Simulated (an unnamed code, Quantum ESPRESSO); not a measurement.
# 1T-IrSeTe, 1 layer: response to a perpendicular field, part 3 of 6

How does 1T-IrSeTe, 1 layer respond to a gate-like field without added charge?

Quantum ESPRESSO 7.5; plane-wave DFT, LDA, GBRV ultrasoft pseudopotentials; geometry and cross-check by the unnamed code with PAW datasets.

So far. Step 3 (SCF with pw.x: no field): The run needed 13 iterations to bring the estimated error under 1e-09 Ry; the largest force on any atom, held or free, is 0.68 eV/Å. Step 4 (Electrostatic potential): The vacuum is flat to 0.1 meV/Å, so its level is well defined. Inside the slab the curve depends on the local part of the pseudopotentials; only the vacuum level has a meaning of its own.

### Step 5. Bands along a path: no field

The density is frozen and the levels are solved along a path.

Input file f0.bands.in:

```
&control
  prefix = 'f0.bands'
  outdir = './out'
  pseudo_dir = './pseudo'
  calculation = 'bands'
  tefield = .true.
  dipfield = .true.
/
&system
  ibrav = 0
  nat = 3
  ntyp = 3
  ecutwfc = 40
  ecutrho = 200
  occupations = 'smearing'
  smearing = 'fd'
  degauss = 0.004
  edir = 3
  emaxpos = 0.97
  eopreg = 0.04
  eamp = 0.0
  nbnd = 19
/
&electrons
  conv_thr = 1e-07
  mixing_beta = 0.4
  electron_maxstep = 120
  mixing_mode = 'local-TF'
/
ATOMIC_SPECIES
  Te  127.6000  te_lda_v1.uspp.F.UPF
  Ir  192.2170  ir_lda_v1.2.uspp.F.UPF
  Se  78.9710  se_lda_v1.uspp.F.UPF
CELL_PARAMETERS angstrom
  3.80441833509578 0.00000000000000 -0.00000000000000
  -1.90220916754789 3.29472292481624 -0.00000000000000
  -0.00000000000000 -0.00000000000000 19.90282901880000
ATOMIC_POSITIONS crystal
  Te  0.666666666667 0.333333333333 0.430840597816
  Ir  -0.000000000000 0.000000000000 0.508811548981
  Se  0.333333333333 0.666666666667 0.568382884603
K_POINTS crystal_b
4
  0.0000000000 0.0000000000 0.0000000000 14
  0.5000000000 0.0000000000 0.0000000000 14
  0.3333333333 0.3333333333 0.0000000000 14
  0.0000000000 0.0000000000 0.0000000000 1
```

On the command line:

```sh
$ cp -r out/f0.save out/f0.bands.save
$ cp out/f0.xml out/f0.bands.xml
$ OMP_NUM_THREADS=1 mpirun -n 4 pw.x -nk 4 -in f0.bands.in > f0.bands.out
```

The program printed:

```text
[banner, memory and clock lines left out]
Program PWSCF v.7.5 starts

          URL

     Presently no symmetry can be used with electric field

     Atomic positions and unit cell read from directory:
     ./out/f0.bands.save/

     G-vector sticks info

     bravais-lattice index     =            0
     lattice parameter (alat)  =       7.1893  a.u.
     unit-cell volume          =    1683.5212 (a.u.)^3
     number of atoms/cell      =            3
     number of atomic types    =            3
     number of electrons       =        27.00
     number of Kohn-Sham states=           19
     kinetic-energy cutoff     =      40.0000  Ry
     charge density cutoff     =     200.0000  Ry
     Exchange-correlation= SLA  PZ   NOGX NOGC
                           (   1   1   0   0   0   0   0)

     celldm(1)=   7.189309  celldm(2)=   0.000000  celldm(3)=   0.000000
     celldm(4)=   0.000000  celldm(5)=   0.000000  celldm(6)=   0.000000

     crystal axes: (cart. coord. in units of alat)
               a(1) = (   1.000000   0.000000  -0.000000 )
               a(2) = (  -0.500000   0.866025  -0.000000 )
               a(3) = (  -0.000000  -0.000000   5.231504 )

     reciprocal axes: (cart. coord. in units 2 pi/alat)
               b(1) = (  1.000000  0.577350  0.000000 )
               b(2) = (  0.000000  1.154701  0.000000 )
               b(3) = (  0.000000  0.000000  0.191150 )

     PseudoPot. # 1 for Te read from file:
     ./pseudo/te_lda_v1.uspp.F.UPF
     Pseudo is Ultrasoft + core correction, Zval =  6.0
     Generated by new atomic code, or converted to UPF format
     Using radial grid of  891 points,  5 beta functions with:
                l(1) =   0
                l(2) =   0
                l(3) =   1
                l(4) =   1
                l(5) =   2
     Q(r) pseudized with  6 coefficients,  rinner =    1.800   1.800   1.800
                                                       1.800   1.800

     PseudoPot. # 2 for Ir read from file:
     ./pseudo/ir_lda_v1.2.uspp.F.UPF
     Pseudo is Ultrasoft + core correction, Zval = 15.0
     Generated by new atomic code, or converted to UPF format
     Using radial grid of  983 points,  7 beta functions with:
                l(1) =   0
                l(2) =   0
                l(3) =   1
                l(4) =   1
                l(5) =   1
                l(6) =   2
                l(7) =   2
     Q(r) pseudized with  8 coefficients,  rinner =    1.400   1.400   1.400
                                                       1.400   1.400

     PseudoPot. # 3 for Se read from file:
     ./pseudo/se_lda_v1.uspp.F.UPF
     Pseudo is Ultrasoft + core correction, Zval =  6.0
     Generated by new atomic code, or converted to UPF format
     Using radial grid of  877 points,  6 beta functions with:
                l(1) =   0
                l(2) =   0
                l(3) =   1
                l(4) =   1
                l(5) =   2
                l(6) =   2
     Q(r) pseudized with  8 coefficients,  rinner =    1.300   1.300   1.300
                                                       1.300   1.300

     atomic species   valence    mass     pseudopotential
     Te                6.00   127.60000     Te( 1.00)
     Ir               15.00   192.21700     Ir( 1.00)
     Se                6.00    78.97100     Se( 1.00)

     No symmetry found

   Cartesian axes

     site n.     atom                  positions (alat units)
         1        Te     tau(   1) = (   0.5000000   0.2886751   2.2539442  )
         2        Ir     tau(   2) = (  -0.0000000   0.0000000   2.6618496  )
         3        Se     tau(   3) = (  -0.0000000   0.5773503   2.9734972  )

     number of k points=    43  Fermi-Dirac smearing, width (Ry)=  0.0040
                       cart. coord. in units 2pi/alat
        k(    1) = (   0.0000000   0.0000000   0.0000000), wk =   0.0465116
        k(    2) = (   0.0357143   0.0206197   0.0000000), wk =   0.0465116
        k(    3) = (   0.0714286   0.0412393   0.0000000), wk =   0.0465116
        k(    4) = (   0.1071429   0.0618590   0.0000000), wk =   0.0465116
        k(    5) = (   0.1428571   0.0824786   0.0000000), wk =   0.0465116
        k(    6) = (   0.1785714   0.1030983   0.0000000), wk =   0.0465116
        k(    7) = (   0.2142857   0.1237179   0.0000000), wk =   0.0465116
        k(    8) = (   0.2500000   0.1443376   0.0000000), wk =   0.0465116
        k(    9) = (   0.2857143   0.1649572   0.0000000), wk =   0.0465116
        k(   10) = (   0.3214286   0.1855769   0.0000000), wk =   0.0465116
        k(   11) = (   0.3571429   0.2061965   0.0000000), wk =   0.0465116
        k(   12) = (   0.3928571   0.2268162   0.0000000), wk =   0.0465116
        k(   13) = (   0.4285714   0.2474358   0.0000000), wk =   0.0465116
        k(   14) = (   0.4642857   0.2680555   0.0000000), wk =   0.0465116
        k(   15) = (   0.5000000   0.2886751   0.0000000), wk =   0.0465116
        k(   16) = (   0.4880952   0.3092948   0.0000000), wk =   0.0465116
        k(   17) = (   0.4761905   0.3299144   0.0000000), wk =   0.0465116
        k(   18) = (   0.4642857   0.3505341   0.0000000), wk =   0.0465116
        k(   19) = (   0.4523810   0.3711537   0.0000000), wk =   0.0465116
        k(   20) = (   0.4404762   0.3917734   0.0000000), wk =   0.0465116
        k(   21) = (   0.4285714   0.4123930   0.0000000), wk =   0.0465116
        k(   22) = (   0.4166667   0.4330127   0.0000000), wk =   0.0465116
        k(   23) = (   0.4047619   0.4536324   0.0000000), wk =   0.0465116
        k(   24) = (   0.3928571   0.4742520   0.0000000), wk =   0.0465116
        k(   25) = (   0.3809524   0.4948717   0.0000000), wk =   0.0465116
        k(   26) = (   0.3690476   0.5154913   0.0000000), wk =   0.0465116
        k(   27) = (   0.3571429   0.5361110   0.0000000), wk =   0.0465116
        k(   28) = (   0.3452381   0.5567306   0.0000000), wk =   0.0465116
        k(   29) = (   0.3333333   0.5773503   0.0000000), wk =   0.0465116
        k(   30) = (   0.3095238   0.5361110   0.0000000), wk =   0.0465116
        k(   31) = (   0.2857143   0.4948717   0.0000000), wk =   0.0465116
        k(   32) = (   0.2619048   0.4536324   0.0000000), wk =   0.0465116
        k(   33) = (   0.2380952   0.4123930   0.0000000), wk =   0.0465116
        k(   34) = (   0.2142857   0.3711537   0.0000000), wk =   0.0465116
        k(   35) = (   0.1904762   0.3299144   0.0000000), wk =   0.0465116
        k(   36) = (   0.1666667   0.2886751   0.0000000), wk =   0.0465116
        k(   37) = (   0.1428571   0.2474358   0.0000000), wk =   0.0465116
        k(   38) = (   0.1190476   0.2061965   0.0000000), wk =   0.0465116
[...]
k = 0.3571 0.2062 0.0000 (  7200 PWs)   bands (ev):

   -49.6971 -49.6886 -49.6794 -14.3131 -12.3656  -6.6325  -5.5925  -5.3674
    -4.7442  -3.4843  -3.0623  -2.4137  -1.7352  -1.5121   0.9445   1.7117
     3.1555   4.6914   5.0705

          k = 0.3929 0.2268 0.0000 (  7210 PWs)   bands (ev):

   -49.6970 -49.6897 -49.6797 -14.2346 -12.2868  -6.8788  -5.5259  -5.3510
    -4.6598  -3.3764  -3.1408  -2.5341  -1.9557  -1.7144   1.1428   1.7405
     3.0495   4.5140   5.3176

          k = 0.4286 0.2474 0.0000 (  7202 PWs)   bands (ev):

   -49.6968 -49.6906 -49.6799 -14.1767 -12.2182  -7.0859  -5.4223  -5.3432
    -4.6407  -3.2462  -3.1879  -2.5628  -2.1664  -1.9383   1.3078   1.7645
     2.9933   4.3525   5.5237

          k = 0.4643 0.2681 0.0000 (  7200 PWs)   bands (ev):

   -49.6967 -49.6911 -49.6800 -14.1413 -12.1708  -7.2220  -5.3402  -5.3172
    -4.6808  -3.1939  -3.1209  -2.5053  -2.3398  -2.1627   1.4175   1.7801
     2.9695   4.2503   5.6182

          k = 0.5000 0.2887 0.0000 (  7196 PWs)   bands (ev):

   -49.6967 -49.6913 -49.6801 -14.1294 -12.1539  -7.2694  -5.3395  -5.2677
    -4.7121  -3.1893  -3.0613  -2.4153  -2.3936  -2.3336   1.4560   1.7855
     2.9633   4.2160   5.6367

          k = 0.4881 0.3093 0.0000 (  7204 PWs)   bands (ev):

   -49.6967 -49.6913 -49.6801 -14.1284 -12.1521  -7.2638  -5.3858  -5.2197
    -4.7136  -3.2458  -3.0482  -2.4917  -2.3905  -2.2265   1.4403   1.7589
     2.9844   4.2630   5.6492

          k = 0.4762 0.3299 0.0000 (  7218 PWs)   bands (ev):

   -49.6967 -49.6912 -49.6803 -14.1253 -12.1469  -7.2473  -5.4534  -5.1467
    -4.7192  -3.3701  -3.0520  -2.5462  -2.3865  -2.0759   1.3845   1.6991
     3.0443   4.3938   5.6876

          k = 0.4643 0.3505 0.0000 (  7214 PWs)   bands (ev):

   -49.6967 -49.6911 -49.6805 -14.1202 -12.1383  -7.2198  -5.5205  -5.0703
    -4.7322  -3.5266  -3.0887  -2.5555  -2.3753  -1.9270   1.2747   1.6447
     3.1356   4.5849   5.7538

          k = 0.4524 0.3712 0.0000 (  7208 PWs)   bands (ev):

   -49.6967 -49.6909 -49.6809 -14.1135 -12.1265  -7.1817  -5.5844  -4.9930
    -4.7592  -3.6929  -3.1450  -2.5459  -2.3494  -1.7901   1.1210   1.6089
     3.2510   4.8083   5.8501

          k = 0.4405 0.3918 0.0000 (  7198 PWs)   bands (ev):

   -49.6966 -49.6907 -49.6813 -14.1052 -12.1120  -7.1333  -5.6442  -4.9173
    -4.8081  -3.8467  -3.2099  -2.5398  -2.3040  -1.6705   0.9488   1.5839
     3.3831   5.0385   5.9714

          k = 0.4286 0.4124 0.0000 (  7192 PWs)   bands (ev):

   -49.6966 -49.6904 -49.6818 -14.0959 -12.0952  -7.0753  -5.6989  -4.9094
    -4.8231  -3.9688  -3.2795  -2.5435  -2.2425  -1.5708   0.7774   1.5627
     3.5233   5.2566   6.0713

          k = 0.4167 0.4330 0.0000 (  7188 PWs)   bands (ev):

   -49.6965 -49.6901 -49.6824 -14.0859 -12.0766  -7.0083  -5.7482  -5.0294
    -4.7476  -4.0494  -3.3534  -2.5547  -2.1721  -1.4919   0.6186   1.5420
     3.6616   5.4544   6.0438

          k = 0.4048 0.4536 0.0000 (  7188 PWs)   bands (ev):

   -49.6965 -49.6898 -49.6830 -14.0755 -12.0569  -6.9335  -5.7915  -5.1840
    -4.6658  -4.0925  -3.4319  -2.5706  -2.0992  -1.4333   0.4797   1.5206
     3.7876   5.6338   5.9559

          k = 0.3929 0.4743 0.0000 (  7190 PWs)   bands (ev):

   -49.6965 -49.6894 -49.6837 -14.0654 -12.0371  -6.8527  -5.8285  -5.3538
    -4.5818  -4.1091  -3.5157  -2.5890  -2.0284  -1.3933   0.3647   1.4986
     3.8921   5.7997   5.8812

          k = 0.3810 0.4949 0.0000 (  7193 PWs)   bands (ev):

   -49.6964 -49.6889 -49.6843 -14.0560 -12.0181  -6.7683  -5.8592  -5.5234
    -4.4961  -4.1097  -3.6047  -2.6081  -1.9633  -1.3693   0.2752   1.4769
     3.9693   5.8378   5.9546

          k = 0.3690 0.5155 0.0000 (  7205 PWs)   bands (ev):

   -49.6964 -49.6885 -49.6850 -14.0477 -12.0012  -6.6848  -5.8839  -5.6794
    -4.4097  -4.1017  -3.6976  -2.6265  -1.9072  -1.3580   0.2105   1.4571
     4.0186   5.8286   6.0964

          k = 0.3571 0.5361 0.0000 (  7215 PWs)   bands (ev):

   -49.6964 -49.6880 -49.6856 -14.0412 -11.9875  -6.6099  -5.9042  -5.8067
    -4.3258  -4.0901  -3.7904  -2.6424  -1.8628  -1.3558   0.1683   1.4411
     4.0444   5.8476   6.2167

          k = 0.3452 0.5567 0.0000 (  7211 PWs)   bands (ev):

   -49.6964 -49.6875 -49.6862 -14.0369 -11.9784  -6.5563  -5.9273  -5.8819
    -4.2540  -4.0786  -3.8718  -2.6538  -1.8333  -1.3583   0.1456   1.4306
     4.0543   5.8810   6.2964

          k = 0.3333 0.5774 0.0000 (  7215 PWs)   bands (ev):

   -49.6964 -49.6873 -49.6865 -14.0354 -11.9751  -6.5375  -5.9447  -5.8984
    -4.2213  -4.0727  -3.9098  -2.6581  -1.8226  -1.3604   0.1388   1.4270
     4.0560   5.9017   6.3179

          k = 0.3095 0.5361 0.0000 (  7227 PWs)   bands (ev):

   -49.6964 -49.6879 -49.6857 -14.0425 -11.9900  -6.5800  -5.9219  -5.8200
    -4.3346  -4.0868  -3.7819  -2.6359  -1.8708  -1.3422   0.1590   1.4399
     4.0597   5.7557   6.3680

          k = 0.2857 0.4949 0.0000 (  7199 PWs)   bands (ev):

   -49.6965 -49.6885 -49.6846 -14.0666 -12.0370  -6.6101  -5.9072  -5.6418
    -4.5115  -4.1272  -3.5482  -2.5608  -2.0039  -1.2817   0.2043   1.4647
     4.0895   5.4564   6.4764

          k = 0.2619 0.4536 0.0000 (  7191 PWs)   bands (ev):

   -49.6966 -49.6886 -49.6834 -14.1109 -12.1138  -6.5605  -5.8961  -5.4745
    -4.6507  -4.1931  -3.2758  -2.4419  -2.1650  -1.1936   0.2588   1.4681
     4.1633   5.1859   6.1533

          k = 0.2381 0.4124 0.0000 (  7191 PWs)   bands (ev):

   -49.6968 -49.6884 -49.6823 -14.1778 -12.2111  -6.4277  -5.8928  -5.3713
    -4.7208  -4.2629  -2.9751  -2.4390  -2.1558  -1.0961   0.3188   1.4158
     4.2870   4.9894   5.7109

          k = 0.2143 0.3712 0.0000 (  7173 PWs)   bands (ev):

   -49.6970 -49.6876 -49.6813 -14.2678 -12.3166  -6.2473  -5.8806  -5.3491
    -4.7355  -4.2970  -2.6541  -2.5689  -1.9455  -1.0008   0.3913   1.2950
     4.4459   4.8616   5.2959

          k = 0.1905 0.3299 0.0000 (  7173 PWs)   bands (ev):

   -49.6973 -49.6865 -49.6803 -14.3782 -12.4188  -6.1213  -5.7868  -5.3876
    -4.7343  -4.2565  -2.6725  -2.3217  -1.7120  -0.9126   0.4936   1.1238
     4.5632   4.7791   4.9611

          k = 0.1667 0.2887 0.0000 (  7185 PWs)   bands (ev):

   -49.6976 -49.6851 -49.6794 -14.5034 -12.5101  -6.0956  -5.6266  -5.4650
    -4.6748  -4.1454  -2.7277  -2.0136  -1.5025  -0.8320   0.6467   0.9461
     4.4104   4.6704   4.9344

          k = 0.1429 0.2474 0.0000 (  7177 PWs)   bands (ev):

   -49.6979 -49.6834 -49.6786 -14.6350 -12.5872  -6.0919  -5.5687  -5.5526
    -4.4662  -3.9915  -2.7416  -1.7991  -1.3083  -0.7662   0.7683   0.9171
     4.1206   4.5037   5.0000

          k = 0.1190 0.2062 0.0000 (  7187 PWs)   bands (ev):

   -49.6982 -49.6817 -49.6780 -14.7641 -12.6498  -6.0808  -5.6796  -5.5787
    -4.1332  -3.8159  -2.7212  -1.7359  -1.1100  -0.7304   0.7591   1.1935
     3.8313   4.3198   4.7216

          k = 0.0952 0.1650 0.0000 (  7197 PWs)   bands (ev):

   -49.6985 -49.6801 -49.6774 -14.8818 -12.6989  -6.0656  -5.7779  -5.6401
    -3.7757  -3.6346  -2.6683  -1.7656  -0.9729  -0.7314   0.9041   1.5103
     3.5551   4.1398   4.4633

          k = 0.0714 0.1237 0.0000 (  7205 PWs)   bands (ev):

   -49.6988 -49.6786 -49.6770 -14.9808 -12.7357  -6.0700  -5.8306  -5.7030
    -3.4827  -3.4626  -2.5936  -1.7857  -0.9299  -0.7666   1.2150   1.8030
     3.2890   3.9808   4.2333

          k = 0.0476 0.0825 0.0000 (  7205 PWs)   bands (ev):

   -49.6990 -49.6774 -49.6767 -15.0555 -12.7615  -6.1045  -5.8280  -5.7535
    -3.3202  -3.2988  -2.5471  -1.7004  -0.9439  -0.8331   1.6206   2.0291
     3.0392   3.8534   4.0397

          k = 0.0238 0.0412 0.0000 (  7207 PWs)   bands (ev):

   -49.6991 -49.6767 -49.6765 -15.1018 -12.7767  -6.1394  -5.8067  -5.7856
    -3.2222  -3.2121  -2.5523  -1.5246  -0.9706  -0.9235   2.0135   2.1650
     2.8336   3.7613   3.8915

          k = 0.0000 0.0000 0.0000 (  7233 PWs)   bands (ev):

   -49.6991 -49.6765 -49.6765 -15.1175 -12.7817  -6.1529  -5.7966  -5.7966
    -3.1873  -3.1873  -2.5626  -1.4195  -0.9826  -0.9826   2.2084   2.2084
     2.7340   3.7168   3.8312

     XML data file, pseudopotentials, collected wavefunctions

[key lines of the parts left out:]
Dipole field         -0.0002 Ry au,
```

Hardware: 4 MPI ranks of Arm Neoverse V1, shared host.

Band numbers count within the set of bands kept for display. The electronic bands at the labelled points (eV, zero at the Fermi level; # counts the bands kept):

| point | #6 | #7 | #8 | #9 | #10 | #11 | #12 | #13 |
| --- | --- | --- | --- | --- | --- | --- | --- | --- |
| Γ | -1.52 | -0.38 | 0.06 | 0.06 | 3.25 | 3.25 | 3.78 | 4.76 |
| halfway | -1.82 | -0.76 | -0.12 | 0.01 | 1.48 | 2.71 | 4.84 | 5.20 |
| M | -2.02 | -1.37 | -1.35 | -1.29 | 2.50 | 2.83 | 4.01 | 5.26 |
| halfway | -2.31 | -1.51 | -1.13 | -0.45 | 1.66 | 2.58 | 4.70 | 6.50 |
| K | -2.87 | -1.62 | -0.78 | -0.32 | 1.18 | 2.47 | 5.10 | 6.94 |
| halfway | -1.69 | -0.97 | -0.46 | 0.21 | 1.69 | 1.99 | 5.45 | 5.71 |
| Γ | -1.52 | -0.38 | 0.06 | 0.06 | 3.25 | 3.25 | 3.78 | 4.76 |

### Step 6. SCF with pw.x: field 0.1 V/Å

eamp is the field in Hartree atomic units (1 a.u. = 51.42 V/Å). With dipfield on, it is the field in the vacuum beside an isolated sheet. The run starts from the density of the one before.

Input file f1.in:

```
&control
  prefix = 'f1'
  outdir = './out'
  pseudo_dir = './pseudo'
  calculation = 'scf'
  tprnfor = .true.
  tefield = .true.
  dipfield = .true.
/
&system
  ibrav = 0
  nat = 3
  ntyp = 3
  ecutwfc = 40
  ecutrho = 200
  occupations = 'smearing'
  smearing = 'fd'
  degauss = 0.004
  edir = 3
  emaxpos = 0.97
  eopreg = 0.04
  eamp = 0.00194469
/
&electrons
  conv_thr = 1e-09
  mixing_beta = 0.4
  electron_maxstep = 120
  mixing_mode = 'plain'
  startingpot = 'file'
/
ATOMIC_SPECIES
  Te  127.6000  te_lda_v1.uspp.F.UPF
  Ir  192.2170  ir_lda_v1.2.uspp.F.UPF
  Se  78.9710  se_lda_v1.uspp.F.UPF
CELL_PARAMETERS angstrom
  3.80441833509578 0.00000000000000 -0.00000000000000
  -1.90220916754789 3.29472292481624 -0.00000000000000
  -0.00000000000000 -0.00000000000000 19.90282901880000
ATOMIC_POSITIONS crystal
  Te  0.666666666667 0.333333333333 0.430840597816
  Ir  -0.000000000000 0.000000000000 0.508811548981
  Se  0.333333333333 0.666666666667 0.568382884603
K_POINTS automatic
  12 12 1 0 0 0
```

On the command line:

```sh
$ cp -r out/f0.save out/f1.save
$ OMP_NUM_THREADS=1 mpirun -n 4 pw.x -nk 4 -in f1.in > f1.out
```

The program printed:

```text
[banner, memory and clock lines left out]
Program PWSCF v.7.5 starts
[...]
number of electrons       =        27.00
     number of Kohn-Sham states=           18
     kinetic-energy cutoff     =      40.0000  Ry
     charge density cutoff     =     200.0000  Ry
[...]
number of k points=    74  Fermi-Dirac smearing, width (Ry)=  0.0040
[...]
Dense  grid:    80401 G-vectors     FFT dimensions: (  36,  36, 180)
[...]
The initial density is read from file :
[...]
negative rho (up, down):  3.220E-01 0.000E+00
[...]
Starting wfcs are   20 randomized atomic wfcs
[...]
negative rho (up, down):  3.218E-01 0.000E+00
[...]
estimated scf accuracy    <       0.01290456 Ry
[...]
negative rho (up, down):  3.220E-01 0.000E+00
[...]
estimated scf accuracy    <       0.15627898 Ry
[...]
negative rho (up, down):  3.219E-01 0.000E+00
[...]
estimated scf accuracy    <       0.00012181 Ry
[...]
negative rho (up, down):  3.219E-01 0.000E+00
[...]
estimated scf accuracy    <       0.00000523 Ry
[...]
negative rho (up, down):  3.220E-01 0.000E+00
[...]
estimated scf accuracy    <       0.00000097 Ry
[...]
negative rho (up, down):  3.220E-01 0.000E+00
[...]
estimated scf accuracy    <       0.00000005 Ry
[...]
negative rho (up, down):  3.220E-01 0.000E+00
[...]
estimated scf accuracy    <          5.4E-09 Ry
[...]
negative rho (up, down):  3.220E-01 0.000E+00
[...]
Computed dipole along edir(3) :
        Dipole                0.0455 Ry au,          0.1156 Debye
        Dipole field          0.0003 Ry au,
        E field amplitude [Ha a.u.]:  1.9447E-03
        Potential amp.        0.1159 Ry
        Total length         36.1065 bohr
[...]
the Fermi energy is    -1.0367 ev
!    total energy              =    -251.61800907 Ry
     estimated scf accuracy    <          2.7E-10 Ry
     smearing contrib. (-TS)   =      -0.00227138 Ry
     internal energy E=F+TS    =    -251.61573769 Ry
[...]
one-electron contribution =    -903.06856691 Ry
     hartree contribution      =     454.86111215 Ry
     xc contribution           =     -93.90277816 Ry
     ewald contribution        =     290.49465662 Ry
     electric field correction =      -0.00016139 Ry
     convergence has been achieved in   8 iterations
     negative rho (up, down):  3.220E-01 0.000E+00
[...]
Total force =     0.032946     Total SCF correction =     0.000038
[...]
```

This step gave:

```
free energy             : -3423.4374 eV
energy at zero smearing : -3423.4220 eV
Fermi energy            : -1.037 eV
dipole along the normal : 0.02407 e·Å
```

The dipole goes from -0.0120 to 0.0241 e Å, 0.3608 e Å per V/Å.

### Step 7. Electrostatic potential

Input file f1.pot.in:

```
&inputpp
  prefix = 'f1'
  outdir = './out'
  filplot = 'f1.pot.dat'
  plot_num = 11
/
```

On the command line:

```sh
$ OMP_NUM_THREADS=1 mpirun -n 4 pp.x -in f1.pot.in > f1.pot.out
```

Numbers from this step:

* slope of the potential above: 0.1000 eV/Å
* upper vacuum line continued to the top atoms, over the Fermi level: 5.151 eV
* slope of the potential below: 0.09992 eV/Å
* lower vacuum line continued to the bottom atoms, over the Fermi level: 5.224 eV

The slope in the vacuum is 0.100 eV/Å for an applied 0.10 V/Å, as it should be.

(Continued in part 4 of 6.)

[Logs are printed without paths, hosts, clocks, repeated set-up lines and the standing remarks that a program may print on its own settings, such as how far it seeks lower states.]

[Hosts, paths, dates, database ids (printed as entryN), source tags and the programs' standing remarks are cut or masked in the printed files.]

[Maps of the electrostatic potential energy from the unnamed code leave out the sawtooth potential of an applied field or a dipole correction, so their vacuum need not be flat; planar profiles and work functions include it.]
